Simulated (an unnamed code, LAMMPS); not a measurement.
# Structural relaxation of glassy 32SiO2-44B2O3-12CaO-12K2O (mol %) (128 atoms), part 3 of 3

How does glassy 32SiO2-44B2O3-12CaO-12K2O (mol %) (128 atoms) relax, and what do bonds, charges and levels look like afterwards?

unnamed code; Kohn-Sham DFT, PBE, PAW (set soft_2), plane waves.

The cell: 11 Si, 30 B, 4 Ca, 8 K and 75 O. The quench rate of 20 K/ps far exceeds what a furnace or splat quench reaches. The starting topology of bonds comes from the classical model. The Brillouin zone is sampled at Γ only, in a cell whose shortest periodic width is 12 Å.

So far, density (g/cm³): step 5 (local order after relaxation) 2.25.

### Step 6. Single point at the relaxed geometry

One more single point at the end of the walk gives the fuller output and checks the residual forces.

input.yaml reads:

```yaml
crystal:
  lattice:
    - [11.93712, 0.0, 0.0]
    - [0.0, 11.93712, 0.0]
    - [0.0, 0.0, 11.93712]
  atoms:
    - { symbol: Si, position: [0.4163, 0.73715, 0.77611] }
    - { symbol: Si, position: [0.619, 0.1138, 0.05906] }
    - { symbol: Si, position: [0.61722, 0.14056, 0.44926] }
    - { symbol: Si, position: [0.57057, 0.65723, 0.43273] }
    - { symbol: Si, position: [0.28104, 0.17276, 0.98641] }
    - { symbol: Si, position: [0.56433, 0.46904, 0.04628] }
    - { symbol: Si, position: [0.34039, 0.30677, 0.34244] }
    - { symbol: Si, position: [0.10594, 0.31827, 0.21428] }
    - { symbol: Si, position: [0.7703, 0.40928, 0.63332] }
    - { symbol: Si, position: [0.63919, 0.77959, 0.64168] }
    - { symbol: Si, position: [0.82476, 0.19404, 0.32642] }
    - { symbol: B, position: [0.11437, 0.08069, 0.13734] }
    - { symbol: B, position: [0.79503, 0.47063, 0.14233] }
    - { symbol: B, position: [0.6326, 0.3714, 0.44631] }
    - { symbol: B, position: [0.39658, 0.08559, 0.38805] }
    - { symbol: B, position: [0.40088, 0.49508, 0.73747] }
    - { symbol: B, position: [0.56413, 0.83244, 0.2829] }
    - { symbol: B, position: [0.4462, 0.26884, 0.13189] }
    - { symbol: B, position: [0.96302, 0.9201, 0.16561] }
    - { symbol: B, position: [0.74827, 0.98586, 0.55614] }
    - { symbol: B, position: [0.40633, 0.48694, 0.50481] }
    - { symbol: B, position: [0.62176, 0.47662, 0.81642] }
    - { symbol: B, position: [0.59142, 0.5026, 0.27428] }
    - { symbol: B, position: [0.73566, 0.66073, 0.80878] }
    - { symbol: B, position: [0.06904, 0.68767, 0.48239] }
    - { symbol: B, position: [0.20658, 0.49945, 0.08462] }
    - { symbol: B, position: [0.9241, 0.54245, 0.53753] }
    - { symbol: B, position: [0.3827, 0.79074, 0.17263] }
    - { symbol: B, position: [0.78986, 0.25637, 0.10322] }
    - { symbol: B, position: [0.89554, 0.41326, 0.33178] }
    - { symbol: B, position: [0.27048, 0.39455, 0.89253] }
    - { symbol: B, position: [0.47882, 0.10844, 0.87004] }
    [... 90 atom lines left out ...]
    - { symbol: O, position: [0.83103, 0.3207, 0.37785] }
    - { symbol: O, position: [0.53003, 0.17709, 0.13309] }
    - { symbol: O, position: [0.00841, 0.82256, 0.19703] }
    - { symbol: O, position: [0.01435, 0.01206, 0.11846] }
    - { symbol: O, position: [0.37025, 0.09362, 0.91269] }
    - { symbol: O, position: [0.9259, 0.49911, 0.43229] }
kpoints:
  mp_grid: { grid: [1, 1, 1] }
hamiltonian:
  xc: pbe
scf:
  occupations: { method: gaussian, width: 0.025 }
output:
  forces: true
  stress: true
  populations: true
  dos:
    method: { smearing: { sigma: 0.08 } }
    de: 0.1
    projected: { site_lists: { B: [B], Ca: [Ca], K: [K], O: [O], Si: [Si] } }
  eigenvalues: true
  write_density: true
  write_potential: true
  volumetric_format: npy
```

Command:

```
$ dft run input.yaml --threads 8 --pin off --max-ram 15872MiB --backend cpu --events-out ev --progress --plain --runs-dir out
```

Numbers of over 12 decimals in the logs are rounded to 6 here.

Log:

```text
[...]
Crystal: 128 atoms, lattice volume = 1700.978 Å³
Basis set: ecut = 420 eV, 33131 PW (Γ), exchange–correlation on 160×160×160 points (8 copies of the dense FFT grid, shifted against one another)
Bands: 476, of which v1, the nominal top of the filled ones, is band 348 counted from 1 (347 counted from 0)
Symmetry: 1 space group operations
[...]
k-points: 1
[...]
SCF iter   1: F=—  HF=-73926.331280 eV  |F-HF|=—  |Δ(HF+E_count)|=         —  Δρ=2.70e-3  dr2=1.40e-1  ethr=1.77e-3  ⟨swp⟩=7.0  Hψ=2308  notcnv=0  defer=107
[...]
SCF iter  10: F=-73926.336406 eV  HF=-73926.336406 eV  |F-HF|=5.05e-8  |Δ(HF+E_count)|=   5.44e-9  Δρ=2.11e-6  dr2=6.75e-8  ethr=1.44e-11  ⟨swp⟩=21.0  Hψ=4440  notcnv=0
SCF 1 converged in 10 iterations: F = -73926.336406 eV  dr2 = 6.75e-8
[...]
WARN: The input density's exchange-correlation potential varies sharply where the density is thin. Do not read a vacuum level from v_tot or v_xc, or from such a field of the output density. On a cell that repeats whose density bears no net charge and no dipole along the vacuum's axis use v_es (v_loc + v_h of the components); [...]
SCF converged after 10 iterations
Free energy (F): -73926.336406 eV
[...]
Internal energy: -73926.336406 eV  (E = F + TS)
E sigma→0 (E₀):  -73926.336406 eV
Fermi energy:    5.076513 eV
[...]
--- Forces (eV/Å), atoms counted from 1 ---
  atom   1  Si    -0.00244364    -0.00298990     0.00295600
  atom   2  Si    -0.00487820     0.00096299     0.00308861
  atom   3  Si     0.00289698     0.00101134     0.00528935
  atom   4  Si    -0.00950044     0.00027494     0.00010520
  atom   5  Si     0.00089811     0.00359078     0.00803522
  atom   6  Si     0.00238811    -0.00192903     0.00104400
  atom   7  Si     0.00909910    -0.00264608    -0.00401638
  atom   8  Si    -0.00526814     0.00309553    -0.00843804
  atom   9  Si    -0.00913607     0.00339461    -0.00452526
  atom  10  Si    -0.00168714    -0.00916021    -0.00239372
  atom  11  Si    -0.00011628    -0.00900611    -0.01319084
  atom  12  B     -0.00216911     0.00112285    -0.00089792
  atom  13  B      0.00413953     0.00094630    -0.00011609
  atom  14  B      0.00179086    -0.00004750    -0.00285679
[...]
atom 127  O      0.00385486    -0.00372967    -0.00301266
  atom 128  O     -0.00120309     0.00628031     0.00250872
  max |Σ_I F_I| component: 8.77e-5 eV/Å
--- Stress (GPa, compression-positive) ---
       -1.093471      -0.275557       0.455232
       -0.275554      -1.693993       0.085659
        0.455233       0.085648      -1.237218
  P = ⅓ Tr σ = -1.3416 GPa (-13.416 kbar)
--- Band table (eV) ---
[...]
--- Löwdin populations: 128 sites ---
  site symbol       q [e]
     0     Si      2.3413
     1     Si      2.2644
     2     Si      2.2340
[...]
127      O      6.5065
  spilling = 0.009916 (of n_electrons = 696.000000)
```

Wall time 23 s (8 threads of Arm Neoverse V1, shared host); peak memory 2.5 GiB.

The program notes that the exchange-correlation potential is rough where the density is thin.

The run gave:

| Quantity | Value |
| --- | --- |
| free energy | -73926.3364 eV |
| free energy per atom | -577.5495 eV/atom |
| SCF cycles | 10 |
| pressure | -1.342 GPa |
| r.m.s. force component | 0.0044 eV/Å |
| longest force | 0.0224 eV/Å |
| Fermi energy | 5.077 eV |
| gap (highest filled to lowest empty level) | 3.249 eV |
| spilling of the projection | 0.009916 |

Löwdin charges by element and coordination (they lack the spilled electrons, 0.054 e an atom on average):

```
element  coordination  atoms  mean charge (e)  spread   least    most
      B           all     30            0.596  0.0269   0.522   0.653
      B             3     19            0.597  0.0319   0.522   0.653
      B             4     11            0.594  0.0144   0.563   0.609
     Ca           all      4             1.80  0.0168    1.78    1.82
     Ca             5      2             1.80  0.0187    1.78    1.82
     Ca             6      2             1.80  0.0146    1.78    1.81
      K           all      8            0.892  0.0099   0.881   0.912
      K             4      2            0.890  0.0046   0.885   0.894
      K             5      3            0.902  0.0086   0.890   0.912
      K             6      1            0.883       0   0.883   0.883
      K             7      2            0.885  0.0041   0.881   0.889
      O           all     75           -0.591   0.122  -0.976  -0.377
      O             2     23           -0.566   0.109  -0.776  -0.377
      O             3     44           -0.605   0.132  -0.976  -0.415
      O             4      8           -0.585  0.0885  -0.732  -0.481
     Si           all     11             1.73  0.0289    1.66    1.77
```

Density of states as counts of states in windows of 1 eV (from the Fermi level), total and the larger projections:

```
from (eV)  to (eV)  total   O p   B p   K p
      -18      -15    0.0   0.0   0.0   0.0
      -15      -14   42.0   0.3   0.1  41.3
      -14      -13    6.0   0.1   0.0   5.9
      -13      -12    1.8   1.2   0.1   0.0
      -12      -11   18.5  12.8   1.0   0.0
      -11      -10   23.2  16.0   2.1   0.0
      -10       -9   26.2  18.4   3.5   0.0
       -9       -8   45.5  32.1   8.5   0.1
       -8       -7   29.5  21.1   5.7   0.0
       -7       -6   41.4  31.2   6.1   0.1
       -6       -5   54.9  46.3   3.3   0.1
       -5       -4   76.2  69.3   2.4   0.1
       -4       -3   78.5  73.8   1.4   0.1
       -3       -2   48.8  46.8   0.5   0.0
       -2       -1    5.4   5.3   0.1   0.0
       -1        1    0.0   0.0   0.0   0.0
        1        2    2.0   0.0   0.0   0.0
        2        3    6.9   0.4   0.4   0.0
        3        4   26.5   3.1   9.2   0.0
        4        5   49.6   4.8  12.1   0.0
```

The curve was stored every 0.100 eV, coarse against its broadening of 0.08 eV, so these counts are rough.

Between -26 and -18 eV lie 174 more states.

The levels nearest the highest filled one (over half full), pooled over k-points and spins:

```
level less the highest filled one (eV)  occupation
                                -0.620           2
                                -0.520           2
                                -0.434           2
                                -0.361           2
                                -0.339           2
                                     0           2
                                  3.25           0
                                  4.08           0
                                  4.42           0
                                  4.44           0
                                  4.62           0
                                  4.86           0
```

Mean Löwdin charges: B +0.60, Ca +1.80, K +0.89, O -0.59, Si +1.73 e (they miss 0.99 % of the electrons, so they add up to more than the cell's charge).

A closer look about O88, which has 4 bonded neighbours where the commonest count for O is 3: 10 atoms, nearest first, numbered in the order of the input, with positions taken from that point.

```
atom      x      y      z  distance (Å)  bonds  Löwdin charge (e)
 O88   0.00   0.00   0.00          0.00      4              -0.49
 B27  -0.93  -1.03  -0.31          1.42      3               0.57
 B25   0.80   0.70  -0.97          1.44      3               0.52
 O75  -1.73  -1.34   0.78          2.32      2              -0.59
 O65   0.60   2.08  -0.86          2.33      3              -0.46
O128  -0.91  -1.55  -1.56          2.38      4              -0.51
O109   1.64   0.06  -1.78          2.42      3              -0.75
 K52  -0.71   2.33   1.48          2.85      4               0.89
Ca43   1.39  -2.27  -1.45          3.02      6               1.81
 K51   1.87  -0.25   2.51          3.14      7               0.89
```

The column of bonds counts only the pairs O-B within 1.83 Å, O-Si within 2.08 Å, O-K within 3.27 Å, O-Ca within 2.88 Å; other neighbours, such as metal atoms beside each other in a compound, aren't counted, and periodic images can show an atom twice.

### Step 7. Summary of results

| Quantity | Value |
| --- | --- |
| energy change in the relaxation | -113.4 meV/atom |
| r.m.s. displacement | 0.5542 Å |
| largest displacement | 2.386 Å |
| free energy per atom | -577.5495 eV/atom |
| pressure | -1.342 GPa |
| r.m.s. force component | 0.0044 eV/Å |
| gap (highest filled to lowest empty level) | 3.249 eV |
| wall time of the 3 DFT runs | 8.1 min |

Relaxation lowers the energy by 113 meV/atom and moves atoms by 0.55 Å r.m.s.; the r.m.s. force component goes from 1.1 to 0.0044 eV/Å. By the final cutoffs 13 of 200 bonded pairs parted and 23 joined. First to last step the energy falls by 14.515 eV; the largest move, 2.39 Å, is that of K48. The O-K bonds change most in mean length: from 3.086 Å (spread 0.132) to 2.834 Å (spread 0.158), and their number from 31 to 43. With the cutoffs above, 63 % of B atoms have 3, 50 % of Ca atoms have 5 and as many 6, 38 % of K atoms have 5 and 59 % of O atoms have 3 bonded neighbours. 91 % of the oxygens bridge two formers (Si and B) and 8 % are non-bridging; 1 % join three. The highest filled and lowest empty levels differ by 3.25 eV (at Γ alone); a semilocal functional tends to put such gaps too low. In a disordered cell it changes from sample to sample, and tail or defect levels can set it.

What to keep in mind: The network of bonds at the start is that of the classical potential that made the cell; in DFT 13 of its 200 bonded pairs passed out of the cutoffs and 23 came within them.

[Logs are printed without paths, hosts, clocks, repeated set-up lines and the standing remarks that a program may print on its own settings, such as how far it seeks lower states.]

[Hosts, paths, dates, database ids (printed as entryN), source tags and the programs' standing remarks are cut or masked in the printed files.]
